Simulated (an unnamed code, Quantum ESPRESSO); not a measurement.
# 2H-WTe2, layer by layer, part 7 of 8

What does each added layer of 2H-WTe2 bring in screening, and what does it do to the gap?

Quantum ESPRESSO 7.5; plane-wave DFT, PBE, GBRV ultrasoft pseudopotentials; geometry by the unnamed code with PAW datasets.

So far. Step 13 (Electrostatic potential, 2 layers): The slope in the vacuum is 0.100 eV/Å for an applied 0.10 V/Å, as it should be. Step 14 (Bands along a path, 2 layers: no field): Along this path the valence top lies at K and the conduction bottom between K and Γ. The valence levels at K and Γ lie only 0.01 eV apart, so strain, functional or spin-orbit coupling can change their order; in real monolayers of this family spin-orbit coupling lifts K.

### Step 19. Self-consistent run, 3 layers: field 0.1 V/Å

The input, n3.f1.in:

```
&control
  prefix = 'n3.f1'
  outdir = './out'
  pseudo_dir = './pseudo'
  calculation = 'scf'
  tprnfor = .true.
  tefield = .true.
  dipfield = .true.
/
&system
  ibrav = 0
  nat = 9
  ntyp = 2
  ecutwfc = 40
  ecutrho = 200
  occupations = 'smearing'
  smearing = 'fd'
  degauss = 0.004
  edir = 3
  emaxpos = 0.97
  eopreg = 0.04
  eamp = 0.00194469
  nbnd = 43
/
&electrons
  conv_thr = 1e-09
  mixing_beta = 0.4
  electron_maxstep = 120
  mixing_mode = 'plain'
  startingpot = 'file'
/
ATOMIC_SPECIES
  Te  127.6000  te_pbe_v1.uspp.F.UPF
  W   183.8400  w_pbe_v1.2.uspp.F.UPF
CELL_PARAMETERS angstrom
  3.50280884306835 -0.00000000000000 -0.00000000000000
  -1.75140442153417 3.03352144269797 -0.00000000000000
  -0.00000000000000 -0.00000000000000 35.55089553130000
ATOMIC_POSITIONS crystal
  Te  0.333333333333 0.666666666667 0.255424633085
  W   0.000000000000 -0.000000000000 0.306770504368
  Te  0.333333333333 0.666666666667 0.358158565065
  Te  0.000000000000 -0.000000000000 0.448668026801
  W   0.333333333333 0.666666666667 0.500002495756
  Te  -0.000000000000 -0.000000000000 0.551336971738
  Te  0.333333333333 0.666666666667 0.641838915650
  W   -0.000000000000 -0.000000000000 0.693226986578
  Te  0.333333333333 0.666666666667 0.744572900961
K_POINTS automatic
  12 12 1 0 0 0
```

Launch:

```console
cp -r out/n3.f0.save out/n3.f1.save
OMP_NUM_THREADS=1 mpirun -n 4 pw.x -nk 4 -in n3.f1.in > n3.f1.out
```

The program printed:

```text
[banner, memory and clock lines left out]
Program PWSCF v.7.5 starts
[...]
number of electrons       =        78.00
     number of Kohn-Sham states=           43
     kinetic-energy cutoff     =      40.0000  Ry
     charge density cutoff     =     200.0000  Ry
[...]
number of k points=    74  Fermi-Dirac smearing, width (Ry)=  0.0040
[...]
Dense  grid:   121593 G-vectors     FFT dimensions: (  30,  30, 320)
[...]
The initial density is read from file :
[...]
negative rho (up, down):  2.022E-01 0.000E+00
[...]
Starting wfcs are   63 randomized atomic wfcs
[...]
negative rho (up, down):  2.025E-01 0.000E+00
[...]
estimated scf accuracy    <       0.24263959 Ry
[...]
negative rho (up, down):  2.020E-01 0.000E+00
[...]
estimated scf accuracy    <    1565.14645691 Ry
[...]
negative rho (up, down):  2.020E-01 0.000E+00
[...]
estimated scf accuracy    <       0.10941122 Ry
[...]
negative rho (up, down):  2.020E-01 0.000E+00
[...]
estimated scf accuracy    <       0.04340050 Ry
[...]
negative rho (up, down):  2.019E-01 0.000E+00
[...]
estimated scf accuracy    <       0.03597902 Ry
[...]
negative rho (up, down):  2.019E-01 0.000E+00
[...]
estimated scf accuracy    <       0.03703451 Ry
[...]
negative rho (up, down):  2.019E-01 0.000E+00
[...]
estimated scf accuracy    <       0.03158640 Ry
[...]
negative rho (up, down):  2.018E-01 0.000E+00
[...]
estimated scf accuracy    <       0.02634631 Ry
[...]
negative rho (up, down):  2.018E-01 0.000E+00
[...]
estimated scf accuracy    <       0.02204103 Ry
[...]
negative rho (up, down):  2.018E-01 0.000E+00
[...]
estimated scf accuracy    <       0.01788912 Ry
[...]
negative rho (up, down):  2.019E-01 0.000E+00
[...]
estimated scf accuracy    <       0.01554425 Ry
[...]
negative rho (up, down):  2.020E-01 0.000E+00
[...]
estimated scf accuracy    <       0.00174805 Ry
[...]
negative rho (up, down):  2.019E-01 0.000E+00
[...]
estimated scf accuracy    <       0.00117277 Ry
[...]
negative rho (up, down):  2.021E-01 0.000E+00
[...]
estimated scf accuracy    <       0.00136573 Ry
[...]
negative rho (up, down):  2.022E-01 0.000E+00
[...]
estimated scf accuracy    <       0.00046521 Ry
[...]
negative rho (up, down):  2.023E-01 0.000E+00
[...]
estimated scf accuracy    <       0.00010631 Ry
[...]
negative rho (up, down):  2.023E-01 0.000E+00
[...]
estimated scf accuracy    <       0.00002395 Ry
[...]
negative rho (up, down):  2.022E-01 0.000E+00
[...]
estimated scf accuracy    <       0.00000125 Ry
[...]
negative rho (up, down):  2.022E-01 0.000E+00
[...]
estimated scf accuracy    <       0.00000110 Ry
[...]
negative rho (up, down):  2.022E-01 0.000E+00
[...]
estimated scf accuracy    <       0.00000026 Ry
[...]
negative rho (up, down):  2.022E-01 0.000E+00
[...]
estimated scf accuracy    <       0.00000005 Ry
[...]
negative rho (up, down):  2.022E-01 0.000E+00
[...]
estimated scf accuracy    <       0.00000003 Ry
[...]
negative rho (up, down):  2.022E-01 0.000E+00
[...]
estimated scf accuracy    <          1.2E-09 Ry
[...]
negative rho (up, down):  2.022E-01 0.000E+00
[...]
Computed dipole along edir(3) :
        Dipole                0.2103 Ry au,          0.5345 Debye
        Dipole field          0.0010 Ry au,
        E field amplitude [Ha a.u.]:  1.9447E-03
        Potential amp.        0.1171 Ry
        Total length         64.4942 bohr
[...]
the Fermi energy is     4.8913 ev
!    total energy              =    -636.41228975 Ry
     estimated scf accuracy    <          6.4E-10 Ry
     smearing contrib. (-TS)   =      -0.00000303 Ry
     internal energy E=F+TS    =    -636.41228672 Ry
[...]
one-electron contribution =   -4567.11826722 Ry
     hartree contribution      =    2295.92857228 Ry
     xc contribution           =    -210.72604314 Ry
     ewald contribution        =    1845.50405127 Ry
     electric field correction =      -0.00059990 Ry
     convergence has been achieved in  24 iterations
     negative rho (up, down):  2.022E-01 0.000E+00
[...]
Total force =     0.019923     Total SCF correction =     0.000125
[...]
```

Read from the output:

```
free energy                          : -8658.8303 eV
Fermi energy                         : 4.891 eV
dipole along the normal              : 0.1113 e·Å
valence top, on the run's zero       : 4.491 eV
conduction bottom, on the run's zero : 5.366 eV
gap by band count                    : 0.8754 eV
```

### Step 20. Electrostatic potential, 3 layers

The input, n3.f1.pot.in:

```
&inputpp
  prefix = 'n3.f1'
  outdir = './out'
  filplot = 'n3.f1.pot.dat'
  plot_num = 11
/
```

Launch:

```console
OMP_NUM_THREADS=1 mpirun -n 4 pp.x -in n3.f1.pot.in > n3.f1.pot.out
```

This step gave:

| Quantity | Value |
| --- | --- |
| slope of the potential above | 0.1001 eV/Å |
| upper vacuum line continued to the top atoms, over the valence top | 4.412 eV |
| slope of the potential below | 0.09989 eV/Å |
| lower vacuum line continued to the bottom atoms, over the valence top | 4.568 eV |

The slope in the vacuum is 0.100 eV/Å for an applied 0.10 V/Å, as it should be.

[end of part 7 of 8]

[Logs are printed without paths, hosts, clocks, repeated set-up lines and the standing remarks that a program may print on its own settings, such as how far it seeks lower states.]

[Hosts, paths, dates, database ids (printed as entryN), source tags and the programs' standing remarks are cut or masked in the printed files.]

[Maps of the electrostatic potential energy from the unnamed code leave out the sawtooth potential of an applied field or a dipole correction, so their vacuum need not be flat; planar profiles and work functions include it.]
